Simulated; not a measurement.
## 2H-MoS2 on TaC(111): work function and capacitance

How does 2H-MoS2 on TaC(111) act as a gate dielectric or work-function layer?

Method: plane-wave DFT, PBE-D3(BJ), built-in PAW.

Report form: the programs' logs are mostly left out.

## (1) The structure

The cell holds 7 atoms: 4 Ta and 3 C. Cell: a = 3.180 Å, b = 3.180 Å, c = 25.674 Å, α = 90.0°, β = 90.0°, γ = 120.0°. Vacuum lies along c.

## (2) The bare metal

The metal alone, strained to the film's lattice, gives the work function from which the change is counted. The dipole correction removes the false field that a one-sided slab makes across the periodic vacuum, so each face gets a flat vacuum level of its own.

input.yaml

```yaml
crystal:
  lattice:
    - [3.18, 0.0, 0.0]
    - [-1.59, 2.753960784, 0.0]
    - [0.0, 0.0, 25.6737859035]
  atoms:
    - { symbol: Ta, position: [0.66666667, 0.33333333, 0.350552117] }
    - { symbol: C, position: [0.0, 0.0, 0.400368078] }
    - { symbol: Ta, position: [0.33333333, 0.66666667, 0.450184039] }
    - { symbol: C, position: [0.66666667, 0.33333333, 0.5] }
    - { symbol: Ta, position: [0.0, 0.0, 0.549815961] }
    - { symbol: C, position: [0.33333333, 0.66666667, 0.599631922] }
    - { symbol: Ta, position: [0.66666667, 0.33333333, 0.649447883] }
kpoints:
  mp_grid: { grid: [12, 12, 1] }
hamiltonian:
  xc: pbe
  dispersion: d3bj
scf:
  occupations: { method: fermi_dirac, width: 0.1 }
  convergence: { dr2_threshold: 1.0e-09 }
efield:
  axis: 3
  dipole_correction: true
  ramp_position: 0.97
  ramp_width: 0.06
relax:
  f_tol: 0.01
  max_steps: 90
  constraints: [{ sites: [0, 1, 2] }]
output:
  write_potential: true
  write_density: true
  volumetric_format: npy
```

Command:

```console
$ dft run input.yaml --threads 4 --pin off --max-ram 8192MiB --backend cpu --events-out ev --progress --plain --runs-dir out
```

Elapsed: 20 s, on 4 threads of Arm Neoverse V1, shared host; peak memory 0.52 GiB; 76 s of CPU time.

Relaxation path:

```csv
step,energy less that of the first step (eV),largest force component (eV/Å)
1,0.0000,1.9243
2,0.0023,2.0546
3,-0.1485,0.3045
4,-0.1520,0.0043
```

Relaxation step 2 was tried and not accepted.

The run keeps the 6 symmetry operations that it works with, so distortions that break them were not tested.

The atoms that moved most (Å):

```csv
atom,dx,dy,dz,length
Ta7,0.000,0.000,-0.081,0.081
C6,0.000,0.000,0.061,0.061
Ta5,0.000,0.000,0.049,0.049
C4,0.000,0.000,0.019,0.019
```

The relaxed structure:

```cif
data_structure
_symmetry_space_group_name_H-M 'P 1'
_symmetry_Int_Tables_number 1
_cell_length_a 3.1800
_cell_length_b 3.1800
_cell_length_c 25.6738
_cell_angle_alpha 90.000
_cell_angle_beta 90.000
_cell_angle_gamma 120.000
_cell_volume 224.84
loop_
_atom_site_label
_atom_site_type_symbol
_atom_site_fract_x
_atom_site_fract_y
_atom_site_fract_z
_atom_site_occupancy
Ta1 Ta 0.66667 0.33333 0.35055 1
C2 C 0.00000 0.00000 0.40037 1
Ta3 Ta 0.33333 0.66667 0.45018 1
C4 C 0.66667 0.33333 0.50074 1
Ta5 Ta 0.00000 0.00000 0.55174 1
C6 C 0.33333 0.66667 0.60202 1
Ta7 Ta 0.66667 0.33333 0.64630 1
```

This step gave:

```
energy at zero smearing        : -40485.7854 eV
work function, upper face      : 4.690 eV
work function, lower face      : 4.760 eV
dipole along the normal        : 0.003379 e·Å
step between the vacuum levels : -0.06981 eV
```

Running mean over 2.558 and then 6.263 Å of the planar mean; the ramp of the sawtooth is left out. Electron's electrostatic potential energy less the Fermi level against z:

z (Å), electron's electrostatic potential energy less the Fermi level (eV) and a bar from the least value:
```
      3.0        4.7 ##############################
      3.5        4.7 ##############################
      4.0        4.6 ##############################
      4.5        4.2 #############################
      5.0        3.6 ############################
      5.5        2.7 ##########################
      6.0        1.6 ########################
      6.5        0.3 ######################
      7.0       -1.0 ####################
      7.5       -2.4 #################
      8.0       -3.7 ###############
      8.5       -5.0 #############
      9.0       -6.4 ##########
      9.5       -7.7 ########
     10.0       -8.9 ######
     10.5      -10.0 ####
     11.0      -10.9 ##
     11.5      -11.5 #
     12.0      -11.8 
     12.5      -12.0 
     13.0      -12.1 
     13.5      -12.0 
     14.0      -11.8 #
     14.5      -11.3 #
     15.0      -10.5 ###
     15.5       -9.4 #####
     16.0       -8.2 #######
     16.5       -6.9 #########
     17.0       -5.6 ############
     17.5       -4.3 ##############
     18.0       -2.9 ################
     18.5       -1.5 ###################
     19.0       -0.1 #####################
     19.5        1.2 ########################
     20.0        2.4 ##########################
     20.5        3.4 ############################
     21.0        4.1 #############################
     21.5        4.5 ##############################
     22.0        4.6 ##############################
     22.5        4.7 ##############################
```

The relaxation took 4 steps and lowered the energy by 0.15 eV; the largest force on the free atoms ends at 0.0043 eV/Å.

The work function of the upper face is 4.69 eV.

## (3) Film on the metal, relaxed, 10 atoms, units 1

System of this step: 1 unit of 2H-MoS2 on TaC(111). The cell holds 10 atoms: 4 Ta, 3 C, 2 S and 1 Mo. Cell: a = 3.180 Å, b = 3.180 Å, c = 32.036 Å, α = 90.0°, β = 90.0°, γ = 120.0°. Regions: metal, 7 atoms (4 Ta and 3 C); film, 3 atoms (2 S and 1 Mo). Vacuum lies along c.

The structure is relaxed first, because levels and dipoles at a surface follow the positions of the outer atoms.

input.yaml, the sections that differ from step 2:

```yaml
crystal:
  lattice:
    - [3.18, 0.0, 0.0]
    - [-1.59, 2.753960784, 0.0]
    - [0.0, 0.0, 32.0363836415]
  atoms:
    - { symbol: Ta, position: [0.66666667, 0.33333333, 0.2809305851] }
    - { symbol: C, position: [0.0, 0.0, 0.3208528288] }
    - { symbol: Ta, position: [0.33333333, 0.66666667, 0.3607750726] }
    - { symbol: C, position: [0.66666667, 0.33333333, 0.4006973164] }
    - { symbol: Ta, position: [0.0, 0.0, 0.4406195602] }
    - { symbol: C, position: [0.33333333, 0.66666667, 0.4805418039] }
    - { symbol: Ta, position: [0.66666667, 0.33333333, 0.5204640477] }
    - { symbol: S, position: [3.3e-09, 0.9999999967, 0.617229027] }
    - { symbol: Mo, position: [0.6666666733, 0.3333333267, 0.668149221] }
    - { symbol: S, position: [3.3e-09, 0.9999999967, 0.7190694149] }
# kpoints, hamiltonian, scf, efield, relax, output: as in step 2
```

Run time: 1.7 min. Hardware: 4 threads; peak memory 0.7 GiB.

Step by step:

```csv
step,energy less that of the first step (eV),largest force component (eV/Å)
1,0.0000,1.5838
2,-0.1676,1.3760
3,-0.2956,0.3341
4,-0.3824,0.3950
5,-0.5009,0.5420
6,-0.6507,0.6803
7,-0.8282,0.6880
8,-0.9746,0.5531
9,-1.0393,0.3145
10,-1.0428,0.1008
11,-1.0432,0.0104
12,-1.0432,0.0014
```

Forces are held to the 6 operations that the run works with; a distortion that breaks them can't arise in this run.

The atoms that moved most (Å):

| atom | dx | dy | dz | length |
| --- | --- | --- | --- | --- |
| S10 | 0.000 | 0.000 | -1.442 | 1.442 |
| S8 | 0.000 | 0.000 | -1.388 | 1.388 |
| Mo9 | 0.000 | 0.000 | -1.358 | 1.358 |
| Ta7 | 0.000 | 0.000 | -0.080 | 0.080 |
| Ta5 | 0.000 | 0.000 | 0.060 | 0.060 |
| C4 | 0.000 | 0.000 | 0.024 | 0.024 |
| C6 | 0.000 | 0.000 | 0.016 | 0.016 |

This step gave:

```yaml
energy_at_zero_smearing: -47250.8034 eV
work_function_upper_face: 4.722 eV
work_function_lower_face: 4.757 eV
dipole_along_the_normal: 0.001687 e·Å
step_between_the_vacuum_levels: -0.03486 eV
```

Running mean over 2.558 and then 6.263 Å of the planar mean; the ramp of the sawtooth is left out. Table of electron's electrostatic potential energy less the Fermi level by z:

z (Å), electron's electrostatic potential energy less the Fermi level (eV) and a bar from the least value:
```
        4        4.6 ##############################
        5        3.6 ############################
        6        1.5 ########################
        7       -1.0 ####################
        8       -3.7 ###############
        9       -6.4 ##########
       10       -9.0 ######
       11      -11.0 ##
       12      -12.0 #
       13      -12.3 
       14      -12.4 
       15      -12.1 
       16      -11.8 #
       17      -11.8 #
       18      -11.7 #
       19      -10.5 ###
       20       -8.6 #######
       21       -6.2 ###########
       22       -3.9 ###############
       23       -1.3 ###################
       24        1.4 ########################
       25        3.4 ############################
       26        4.5 ##############################
       27        4.7 ##############################
       28        4.7 ##############################
```

The relaxation took 12 steps and lowered the energy by 1.0 eV; the largest force on the free atoms ends at 0.0014 eV/Å.

The work function is now 4.72 eV, +0.03 eV from the bare metal.

## (4) Single point, 10 atoms, units 1, field 0.1 V/Å

A sawtooth potential applies the field, turning back in the middle of the vacuum. With the dipole correction the typed value is the field outside the slab. The induced dipole is small, so the SCF threshold is tight.

input.yaml

```yaml
crystal:
  lattice:
    - [3.18, 0.0, 0.0]
    - [-1.59, 2.753960784, 0.0]
    - [0.0, 0.0, 32.0363836415]
  atoms:
    - { symbol: Ta, position: [0.6666666667, 0.3333333333, 0.2809305851] }
    - { symbol: C, position: [0.0, 0.0, 0.3208528288] }
    - { symbol: Ta, position: [0.3333333333, 0.6666666667, 0.3607750726] }
    - { symbol: C, position: [0.6666666667, 0.3333333333, 0.4014325532] }
    - { symbol: Ta, position: [0.0, 0.0, 0.4424990376] }
    - { symbol: C, position: [0.3333333333, 0.6666666667, 0.4810469653] }
    - { symbol: Ta, position: [0.6666666667, 0.3333333333, 0.5179746075] }
    - { symbol: S, position: [0.0, 1.0, 0.5739016085] }
    - { symbol: Mo, position: [0.6666666667, 0.3333333333, 0.6257728426] }
    - { symbol: S, position: [0.0, 1.0, 0.6740474282] }
kpoints:
  mp_grid: { grid: [12, 12, 1] }
hamiltonian:
  xc: pbe
  dispersion: d3bj
scf:
  occupations: { method: fermi_dirac, width: 0.1 }
  convergence: { dr2_threshold: 1.0e-10 }
efield:
  axis: 3
  dipole_correction: true
  ramp_position: 0.97
  ramp_width: 0.06
  amplitude: 0.1
output:
  write_potential: true
  write_density: true
  volumetric_format: npy
```

The job ended after 15 s (4 threads; peak memory 0.72 GiB; 60 s of CPU time).

Numbers from this step:

```yaml
energy_at_zero_smearing: -47250.8076 eV
dipole_along_the_normal: 0.07746 e·Å
```

The dipole is 0.0775 e·Å.

## (5) Single point, 10 atoms, units 1, field -0.1 V/Å

Edit input.yaml of step 4 so:

```diff
@@ -29,3 +29,3 @@
   ramp_width: 0.06
-  amplitude: 0.1
+  amplitude: -0.1
 output:
```

Run time: 15 s. Hardware: 4 threads; peak memory 0.76 GiB; 59 s of CPU time.

Numbers from this step:

* energy at zero smearing: -47250.8070 eV
* dipole along the normal: -0.07398 e·Å

The dipole is -0.0740 e·Å.

## (6) Response with the atoms held, 10 atoms, units 1

This step: plane-wave DFT, PBE-D3(BJ), built-in PAW; a film on a metal in a field, atoms held.

The two fields give this film's response with the atoms held: the electronic part.

This step gave:

* equivalent conductor thickness p/(ε₀AE): 15.65 Å
* distance between the outer atoms: 12.59 Å
* vacuum-equivalent thickness: -0.9952 Å
* film thickness: 5.000 Å

Local field over the applied field, running mean. From the potentials at -0.1 and 0.1 V/Å; running mean over 2.558 and then 6.263 Å. Local field over applied field against z:

z (Å), local field over applied field and a bar from the least value:
```
      4.5      0.686 ######################
      5.0      0.772 #########################
      5.5      0.734 ########################
      6.0      0.653 #####################
      6.5      0.571 ##################
      7.0      0.491 ################
      7.5      0.412 #############
      8.0      0.334 ###########
      8.5      0.257 ########
      9.0      0.185 ######
      9.5      0.120 ####
     10.0      0.067 ##
     10.5      0.030 #
     11.0      0.008 
     11.5     -0.001 
     12.0     -0.003 
     12.5     -0.001 
     13.0      0.000 
     13.5      0.000 
     14.0      0.000 
     14.5      0.000 
     15.0      0.000 
     15.5      0.000 
     16.0      0.001 
     16.5      0.003 
     17.0      0.004 
     17.5      0.007 
     18.0      0.012 
     18.5      0.022 #
     19.0      0.042 #
     19.5      0.076 ###
     20.0      0.123 ####
     20.5      0.183 ######
     21.0      0.253 ########
     21.5      0.328 ###########
     22.0      0.406 #############
     22.5      0.484 ################
     23.0      0.562 ##################
     23.5      0.640 #####################
     24.0      0.716 #######################
     24.5      0.789 #########################
     25.0      0.854 ############################
     25.5      0.906 #############################
     26.0      0.930 ##############################
     26.5      0.924 ##############################
```

Electrons, planar mean, per unit field. The induced electron density by z:

```
z (Å)  induced electron density (e/Å³ per V/Å)
    5                                   1.6e-4
    6                                   8.2e-4
    7                                  0.00296
    8                                  0.00261
    9                                  -4.9e-4
   10                                   4.8e-5
   11                                   2.1e-5
   12                                  -6.7e-6
   13                                   6.1e-5
   14                                   3.2e-5
   15                                  -3.7e-5
   16                                  -2.0e-5
   17                                   3.8e-5
   18                                  -1.3e-4
   19                                   1.0e-4
   20                                 -0.00103
   21                                  -4.2e-5
   22                                 -0.00155
   23                                 -0.00265
   24                                  -4.7e-4
   25                                  -5.9e-5
   26                                  -6.4e-6
```

By hand: between -0.1 and 0.1 V/Å the dipole changes by 0.1514 e·Å, a slope of 0.7572 e·Å²/V. A perfect conductor of thickness t has p = ε₀AEt, so t = 180.95 × 0.7572 / 8.758 = 15.65 Å (e/ε₀ = 180.95 V·Å, A in Å²).

From the metal's top layer to the film's top atom it is 5.0 Å, gap included. Seen from far outside, the potential is that of a bare conductor whose surface lies 1.00 Å over the top atom: the vacuum-equivalent thickness, -1.00 Å.

(Continued in part 2 of 3.)

[Logs are printed without paths, hosts, clocks, repeated set-up lines and the standing remarks that a program may print on its own settings, such as how far it seeks lower states.]

[Hosts, paths, dates, database ids (printed as entryN), source tags and the programs' standing remarks are cut or masked in the printed files.]

[Maps of the electrostatic potential energy from the program leave out the sawtooth potential of an applied field or a dipole correction, so their vacuum need not be flat; planar profiles and work functions include it.]
